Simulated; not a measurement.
# Cu(111) / 5 layers hBN / Cu(111): current against voltage, part 2 of 2

How does Cu(111) / 5 layers hBN / Cu(111) conduct as the bias rises, and where does the voltage fall?

unnamed code; plane-wave DFT, PBE+D3(BJ), PAW files; relaxation of a short slab with its lowest layers held; PAW set soft_1 (the session's first sound run).

So far. Step 2 (Relaxing the junction's middle): The largest force component on a free atom ends at 0.019 eV/Å, under the tolerance of 0.03, after 9 steps.

## Step 3: Under bias

Bulk layers are now laid under and over the relaxed middle, so that the leads repeat exactly. The density is solved on a 9×9 mesh with one point along the slab's normal, since vacuum closes the cell; the transmission takes a finer 24×24 mesh, because tunnelling weighs small parts of the zone. The current is taken at 300 K, and the energy step of 0.036 eV resolves that Fermi function; the density is filled with the wider smearing of 0.1 eV, which the coarser mesh needs. The outer part of each lead acts as a reservoir.

This step: plane-wave DFT, PBE, PAW files; density and current solved under bias between two reservoirs (Landauer), middle relaxed in a short slab, bulk layers laid on; PAW set soft_1.

System of this step: Cu(111) / 5 layers hBN / Cu(111). The cell holds 37 atoms: 27 Cu, 5 N and 5 B. Cell: a = 2.556 Å, b = 2.556 Å, c = 85.026 Å, α = 90.0°, β = 90.0°, γ = 120.0°. It derives from BN and Cu. Regions: left lead, 14 atoms (14 Cu); barrier, 10 atoms (5 N and 5 B); right lead, 13 atoms (13 Cu). Vacuum lies along c.

input.yaml

```yaml
crystal:
  lattice:
    - [2.5561627297, 0.0, 0.0]
    - [-1.2780813649, 2.2137018601, 0.0]
    - [0.0, 0.0, 85.0256593832]
  atoms:
    - { symbol: Cu, position: [0.6666666667, 0.3333333333, 0.0823280884] }
    - { symbol: Cu, position: [0.0, 0.0, 0.106874774] }
    - { symbol: Cu, position: [0.3333333333, 0.6666666667, 0.1314214596] }
    - { symbol: Cu, position: [0.6666666667, 0.3333333333, 0.1559681452] }
    - { symbol: Cu, position: [0.0, 0.0, 0.1805148308] }
    - { symbol: Cu, position: [0.3333333333, 0.6666666667, 0.2050615164] }
    - { symbol: Cu, position: [0.6666666667, 0.3333333333, 0.229608202] }
    - { symbol: Cu, position: [0.0, 0.0, 0.2541548876] }
    - { symbol: Cu, position: [0.3333333333, 0.6666666667, 0.2787015732] }
    - { symbol: Cu, position: [0.6666666667, 0.3333333333, 0.3032482588] }
    - { symbol: Cu, position: [0.0, 0.0, 0.3277949444] }
    - { symbol: Cu, position: [0.3333333333, 0.6666666667, 0.35234163] }
    - { symbol: Cu, position: [0.6666666667, 0.3333333333, 0.3763465313] }
    - { symbol: Cu, position: [0.0, 0.0, 0.4002788553] }
    - { symbol: "N", position: [0.0, 0.0, 0.4343264489] }
    - { symbol: B, position: [0.3333333333, 0.6666666667, 0.4341132318] }
    - { symbol: "N", position: [0.3333333333, 0.6666666667, 0.473187792] }
    - { symbol: B, position: [0.0, 0.0, 0.4731879897] }
    - { symbol: "N", position: [0.0, 0.0, 0.5117528061] }
    - { symbol: B, position: [0.3333333333, 0.6666666667, 0.5117532787] }
    - { symbol: "N", position: [0.3333333333, 0.6666666667, 0.5507387583] }
    - { symbol: B, position: [0.0, 0.0, 0.5507431177] }
    - { symbol: "N", position: [0.0, 0.0, 0.5896310329] }
    - { symbol: B, position: [0.3333333333, 0.6666666667, 0.5898363818] }
    - { symbol: Cu, position: [0.0, 0.0, 0.6237153739] }
    - { symbol: Cu, position: [0.3333333333, 0.6666666667, 0.64765837] }
    - { symbol: Cu, position: [0.6666666667, 0.3333333333, 0.6722050556] }
    - { symbol: Cu, position: [0.0, 0.0, 0.6967517412] }
    - { symbol: Cu, position: [0.3333333333, 0.6666666667, 0.7212984268] }
    - { symbol: Cu, position: [0.6666666667, 0.3333333333, 0.7458451124] }
    - { symbol: Cu, position: [0.0, 0.0, 0.770391798] }
    - { symbol: Cu, position: [0.3333333333, 0.6666666667, 0.7949384836] }
    - { symbol: Cu, position: [0.6666666667, 0.3333333333, 0.8194851692] }
    - { symbol: Cu, position: [0.0, 0.0, 0.8440318548] }
    - { symbol: Cu, position: [0.3333333333, 0.6666666667, 0.8685785404] }
    - { symbol: Cu, position: [0.6666666667, 0.3333333333, 0.893125226] }
    - { symbol: Cu, position: [0.0, 0.0, 0.9176719116] }
kpoints:
  mp_grid: { grid: [9, 9, 1] }
hamiltonian:
  xc: pbe
  pseudopotentials: { kind: paw, paw: { folder: soft_1 } }
scf:
  occupations: { method: fermi_dirac, width: 0.1 }
  max_iter: 80
output:
  current_voltage:
    leads: [[4, 5], [31, 32]]
    bias: [0.25, 0.5, 1.0]
    kmesh: [24, 24]
    de: 0.036
    electrode_ends: [13, 24]
  write_potential: true
  write_density: true
  volumetric_format: npy
  elf: true
```

Command:

```sh
> dft run input.yaml --threads 4 --pin off --max-ram 15360MiB --backend cpu --events-out ev --progress --plain --runs-dir out
```

Numbers of over 12 decimals in the logs are rounded to 6 here.

Output:

```text
[...]
Crystal: 37 atoms, lattice volume = 481.125 Å³
Basis set: ecut = 420 eV, 9603 PW (Γ)
Bands: 332, of which v1, the nominal top of the filled ones, is band 277 counted from 1 (276 counted from 0)
Symmetry: 6 space group operations
[...]
k-points: 12 of 81 (time reversal used)
[...]
SCF iter   1: F=—  HF=-181622.942551 eV  |F-HF|=—  |Δ(HF+E_count)|=         —  Δρ=2.44e-1  dr2=7.47e2  ethr=3.10e-3  ⟨swp⟩=5.8  Hψ=14518  notcnv=0  defer=102
[...]
SCF iter  21: F=-181590.161502 eV  HF=-181590.161502 eV  |F-HF|=3.73e-8  |Δ(HF+E_count)|=   8.15e-8  Δρ=3.87e-6  dr2=9.71e-8  ethr=1.81e-11  ⟨swp⟩=10.9  Hψ=19353  notcnv=0
SCF 1 converged in 21 iterations: F = -181590.161502 eV  dr2 = 9.71e-8
[...]
bias +0 V, iteration  1: dr2 8.32e-2 eV, mean Fermi level 11.5547 eV
bias +0 V, iteration  2: dr2 9.99e-3 eV, mean Fermi level 11.5537 eV
bias +0 V, iteration  3: dr2 5.17e-3 eV, mean Fermi level 11.5560 eV
bias +0 V, iteration  4: dr2 4.72e-4 eV, mean Fermi level 11.5567 eV
bias +0 V, iteration  5: dr2 8.57e-5 eV, mean Fermi level 11.5575 eV
bias +0 V, iteration  6: dr2 3.97e-6 eV, mean Fermi level 11.5576 eV
bias +0 V, iteration  7: dr2 1.45e-6 eV, mean Fermi level 11.5578 eV
bias +0 V, iteration  8: dr2 3.09e-7 eV, mean Fermi level 11.5579 eV
bias +0 V, iteration  9: dr2 5.99e-8 eV, mean Fermi level 11.5580 eV
bias +0.25 V, iteration  1: dr2 3.34e1 eV, mean Fermi level 11.5535 eV
bias +0.25 V, iteration  2: dr2 1.12e1 eV, mean Fermi level 11.5525 eV
bias +0.25 V, iteration  3: dr2 5.88e-2 eV, mean Fermi level 11.5578 eV
bias +0.25 V, iteration  4: dr2 1.44e-3 eV, mean Fermi level 11.5548 eV
bias +0.25 V, iteration  5: dr2 3.12e-5 eV, mean Fermi level 11.5548 eV
bias +0.25 V, iteration  6: dr2 1.34e-5 eV, mean Fermi level 11.5550 eV
bias +0.25 V, iteration  7: dr2 3.19e-6 eV, mean Fermi level 11.5549 eV
bias +0.25 V, iteration  8: dr2 5.06e-7 eV, mean Fermi level 11.5550 eV
bias +0.25 V, iteration  9: dr2 8.22e-8 eV, mean Fermi level 11.5550 eV
bias +0.5 V, iteration  1: dr2 1.09e-6 eV, mean Fermi level 11.5520 eV
bias +0.5 V, iteration  2: dr2 5.35e-7 eV, mean Fermi level 11.5520 eV
bias +0.5 V, iteration  3: dr2 1.81e-7 eV, mean Fermi level 11.5520 eV
bias +0.5 V, iteration  4: dr2 7.20e-8 eV, mean Fermi level 11.5520 eV
bias +1 V, iteration  1: dr2 7.69e-6 eV, mean Fermi level 11.5460 eV
bias +1 V, iteration  2: dr2 2.06e-6 eV, mean Fermi level 11.5459 eV
bias +1 V, iteration  3: dr2 1.30e-6 eV, mean Fermi level 11.5458 eV
bias +1 V, iteration  4: dr2 1.79e-7 eV, mean Fermi level 11.5458 eV
bias +1 V, iteration  5: dr2 5.68e-8 eV, mean Fermi level 11.5458 eV
transmission: 376 of 3721 steps passed
transmission: 746 of 3721 steps passed
[...]
transmission: 3721 of 3721 steps passed
[...]
SCF converged after 21 iterations
Free energy (F): -181590.161502 eV
[...]
Internal energy: -181589.935775 eV  (E = F + TS)
E sigma→0 (E₀):  -181590.048638 eV
Entropy (-TS):   -0.225727 eV (-6.101 meV/atom)
Fermi energy:    11.549264 eV
[...]
--- Band table (eV; the first three rows and the last of 12) ---
  k-point 0: bands = [... 273 lower, 9.7927, 9.8593, 9.8593, 9.8632, 9.8632, 9.8990, 9.8990, 9.9065, ... 51 higher]
  k-point 1: bands = [... 273 lower, 9.8447, 9.8688, 9.8722, 9.9100, 9.9170, 9.9637, 9.9729, 9.9847, ... 51 higher]
  k-point 2: bands = [... 273 lower, 9.9334, 9.9394, 9.9709, 9.9800, 10.0476, 10.2324, 10.3772, 10.6391, ... 51 higher]
  k-point 11: bands = [... 273 lower, 14.7668, 14.7852, 14.7995, 14.8225, 14.8280, 14.8412, 14.8426, 14.8824, ... 51 higher]
--- Current–voltage curve ---
  leads      : [4, 5] from 7.00 to 29.96 and [31, 32] from 55.07 to 78.03 Å, reservoirs outside 21.61 and 63.42
  electrodes : end at 34.03 and 53.03 Å
  density    : 362 bands, filled at a thermal energy of 1.000e-1 eV; current at 300 K
  bias (V)   current (A)   every other point   every other energy   edges, levels   drop (V)   electrons moved   misfit (meV)   iterations
        +0      0.0000e0            0.0000e0             0.0000e0        0.0000e0     +0.000            0.00e0           47.7   9
     +0.25    7.8842e-12          7.1087e-12           7.8859e-12      3.8211e-17     +0.249           9.42e-4           48.0   9
      +0.5    1.4230e-11          1.4558e-11           1.4230e-11      3.7546e-18     +0.498           1.89e-3           48.3   4
        +1    2.4709e-11          2.6467e-11           2.4709e-11      2.7890e-16     +0.997           3.78e-3           48.9   5
  At 0 V the conductance is 3.3959e-11 S, 6.0013e8 S/m².
```

Run time: 19 min. Hardware: 4 threads of Arm Neoverse V1, shared host; peak memory 5 GiB.

This run has no spin polarisation although its electron count is odd.

This step gave:

```yaml
free_energy: -181590.1615 eV
energy_at_zero_smearing: -181590.0486 eV
fermi_energy: 11.55 eV
conductance_at_0_v: 6.00e8 S/m²
conductance_at_0_v_per_cell: 4.38e-7 G₀
current_at_0p25_v: 7.88e-12 A
voltage_drop_at_0p25_v: 0.2492 V
current_at_0p5_v: 1.42e-11 A
voltage_drop_at_0p5_v: 0.4985 V
current_at_1_v: 2.47e-11 A
voltage_drop_at_1_v: 0.9970 V
cell_area: 5.659 Å²
i_v_at_the_lowest_positive_bias_per_cell: 4.07e-7 G₀
```

Cell area 5.659 Å². Table of current through one cell, I by bias:

| bias (V) | current through one cell, I (pA) |
| --- | --- |
| 0.000 | 0 |
| 0.250 | 7.88 |
| 0.500 | 14.2 |
| 1.000 | 24.7 |

Curves for up to five of the biases; the window between the two Fermi levels is ±V/2. Transmission per spin, zone mean against energy, zero at the mean Fermi level; read off at these points:

| energy (eV) | 0 V | 0.25 V | 0.5 V | 1 V |
| --- | --- | --- | --- | --- |
| -0.792 | - | - | - | 3.2e-7 |
| -0.720 | - | - | - | 3.1e-7 |
| -0.648 | - | - | - | 3.1e-7 |
| -0.540 | - | - | 3.3e-7 | 3.1e-7 |
| -0.468 | - | - | 3.3e-7 | 3.2e-7 |
| -0.396 | - | 3.5e-7 | 3.3e-7 | 3.2e-7 |
| -0.324 | - | 3.4e-7 | 3.4e-7 | 3.1e-7 |
| -0.252 | 3.8e-7 | 3.6e-7 | 3.6e-7 | 2.8e-7 |
| -0.144 | 3.9e-7 | 3.9e-7 | 3.8e-7 | 3.0e-7 |
| -0.072 | 4.2e-7 | 4.1e-7 | 3.7e-7 | 2.9e-7 |
| 0.000 | 4.4e-7 | 4.2e-7 | 3.4e-7 | 3.0e-7 |
| 0.072 | 4.6e-7 | 3.8e-7 | 3.7e-7 | 3.2e-7 |
| 0.108 | 4.6e-7 | 3.8e-7 | 3.8e-7 | 3.3e-7 |
| 0.144 | 4.6e-7 | 4.0e-7 | 3.8e-7 | 3.4e-7 |
| 0.252 | 4.6e-7 | 4.5e-7 | 4.0e-7 | 3.4e-7 |
| 0.324 | - | 4.5e-7 | 4.4e-7 | 3.4e-7 |
| 0.396 | - | 5.0e-7 | 4.9e-7 | 3.1e-7 |
| 0.468 | - | - | 5.3e-7 | 3.5e-7 |
| 0.540 | - | - | 5.4e-7 | 4.0e-7 |
| 0.648 | - | - | - | 4.8e-7 |
| 0.720 | - | - | - | 5.7e-7 |
| 0.792 | - | - | - | 6.8e-7 |

Open channels of the leads at 0 V, zone mean against energy, zero at the Fermi level:

| energy (eV) | channels left | channels right |
| --- | --- | --- |
| -0.288 | 0.797 | 0.797 |
| -0.252 | 0.797 | 0.797 |
| -0.216 | 0.797 | 0.797 |
| -0.180 | 0.786 | 0.786 |
| -0.144 | 0.786 | 0.786 |
| -0.108 | 0.786 | 0.786 |
| -0.072 | 0.786 | 0.786 |
| -0.036 | 0.786 | 0.786 |
| 0.000 | 0.786 | 0.786 |
| 0.036 | 0.786 | 0.786 |
| 0.072 | 0.807 | 0.807 |
| 0.108 | 0.807 | 0.807 |
| 0.144 | 0.807 | 0.807 |
| 0.180 | 0.807 | 0.807 |
| 0.216 | 0.786 | 0.786 |
| 0.252 | 0.807 | 0.807 |
| 0.288 | 0.807 | 0.807 |

Hartree potential energy less that at 0 V, planar mean against z:

| z (Å) | 0.25 V (eV) | 0.5 V (eV) | 1 V (eV) |
| --- | --- | --- | --- |
| 0 | -0.00385 | -0.00793 | -0.0153 |
| 5 | 0.109 | 0.218 | 0.437 |
| 10 | 0.122 | 0.244 | 0.487 |
| 15 | 0.122 | 0.244 | 0.488 |
| 20 | 0.121 | 0.243 | 0.485 |
| 25 | 0.122 | 0.244 | 0.488 |
| 30 | 0.122 | 0.244 | 0.488 |
| 35 | 0.120 | 0.240 | 0.481 |
| 40 | 0.0509 | 0.102 | 0.204 |
| 45 | -0.0238 | -0.0475 | -0.0945 |
| 50 | -0.106 | -0.212 | -0.425 |
| 55 | -0.128 | -0.255 | -0.510 |
| 60 | -0.128 | -0.256 | -0.512 |
| 65 | -0.127 | -0.254 | -0.507 |
| 70 | -0.128 | -0.256 | -0.513 |
| 75 | -0.128 | -0.255 | -0.511 |
| 80 | -0.116 | -0.232 | -0.464 |

Electrostatic potential energy in the ca plane at fractional y = 1.000, with atoms of Cu and N and B within 0.2 Å of it. With pseudopotentials it is smooth inside the atoms' cores, unlike the true potential.

Ten even steps from '0' (-47 eV) to '9' (15 eV), each cell a mean:
```
14899997323899998313899951005999999999999610
57999998656899999656999974247998899998899842
88999999888999999888999998789987789987789987
78999999888999999878999999999986579975589999
88999999888999999888999999899986689986689998
68999999777999999767999986458998899998899864
25999997434899998424899961016999999999999620
03899996223799997202799940005899999999999500
```
Columns run along c (16.0 Å, from fractional 0.51 to 0.70 of the cell; values clipped at the 3rd and 97th percentile), rows up along a (2.6 Å). Atoms in or near the plane, at fractional coordinates: B at (0.55, 0.00), N at (0.59, 0.00), Cu at (0.62, 0.00), Cu at (0.70, 0.00).

Valence density in the ca plane at fractional y = 1.000, with atoms of Cu and N and B within 0.2 Å of it. It is the smooth field of the valence electrons, not physical close to the nuclei.

Values in e/Å³, 5 rows by 16 columns, each cell a mean:
```
 2  0  0  1  0  0  2  1  0 15  1  0  0  0  0 12
 1  0  0  1  0  0  1  0  0  1  0  1  0  1  0  1
 0  0  0  1  0  0  0  0  0  0  0  1  0  1  0  0
 1  0  0  1  0  0  1  1  0  3  1  0  0  0  0  2
 2  0  0  1  0  0  3  1  0 29  2  0  0  0  0 23
```
Columns run along c (16.0 Å, from fractional 0.51 to 0.70 of the cell), rows up along a (2.6 Å). Atoms in or near the plane, at fractional coordinates: B at (0.55, 0.00), N at (0.59, 0.00), Cu at (0.62, 0.00), Cu at (0.70, 0.00).

ELF in the ca plane at fractional y = 1.000, with atoms of Cu and N and B within 0.2 Å of it. It is the smooth field of the valence electrons, not physical close to the nuclei.

Ten even steps from '0' (0.02) to '9' (0.82), each cell a mean:
```
48950023212320169747950112521222222222232125
99840036777520048999830111111222122221222111
87520036898620025888520121112211112211112211
43200036787620012444210122222211112211112222
65310036888620014666410122222211112211112222
99730036898620047999730111112221112211122211
69850024444420169868840112321222222222222123
17950022000310169615950114941233322223332139
```
Columns run along c (16.0 Å, from fractional 0.51 to 0.70 of the cell), rows up along a (2.6 Å). Atoms in or near the plane, at fractional coordinates: B at (0.55, 0.00), N at (0.59, 0.00), Cu at (0.62, 0.00), Cu at (0.70, 0.00).

The biased cycles converged, and the potential of a lead differs from one period to the next by at most 49 meV, within some hundredths of an eV as wanted.

By hand: at 1 V the transmission averages 3.2e-7 per spin between −V/2 and V/2, so I ≈ G0 T V = 7.748×10⁻⁵ S × 3.2e-7 × 1 V = 2.5e-11 A, against 2.5e-11 A from the program's sum.

## Step 4: Slope of the curve

This step: plane-wave DFT, PBE, PAW files; density and current solved under bias between two reservoirs (Landauer), differences of the sweep; PAW set soft_1.

The dI/dV by differences by bias:

| bias (V) | dI/dV by differences (G0 a cell) |
| --- | --- |
| 0.125 | 4.1e-7 |
| 0.375 | 3.3e-7 |
| 0.750 | 2.7e-7 |

## Step 5: Summary of results

```
conductance at 0 V        : 6.0e8 S/m²
current density at 0.25 V : 1.39e8 A/m²
current density at 0.5 V  : 2.51e8 A/m²
current density at 1 V    : 4.37e8 A/m²
voltage drop at 1 V       : 0.997 V
```

In words: The junction passes 4.4e8 A/m² at 1 V and has a conductance of 6.0e8 S/m² at 0 V. With 4.4e-7 G0 per surface cell the junction is in the tunnelling regime. 99.7 % of the bias falls between the cuts in the two leads at 1 V, the rest at the reservoirs. I/V changes by a factor of 0.78 from 0.25 to 1 V: the curve is sublinear. On every other k-point the current differs by up to 9.8 % (at 0.25 V), a sign, though no proof, that the mesh serves. A semilocal functional makes the barrier's gap too small, which is expected to leave the current too high. The hBN is strained by 2.1 % in plane.

[Logs are printed without paths, hosts, clocks, repeated set-up lines and the standing remarks that a program may print on its own settings, such as how far it seeks lower states.]

[Hosts, paths, dates, database ids (printed as entryN), source tags and the programs' standing remarks are cut or masked in the printed files.]
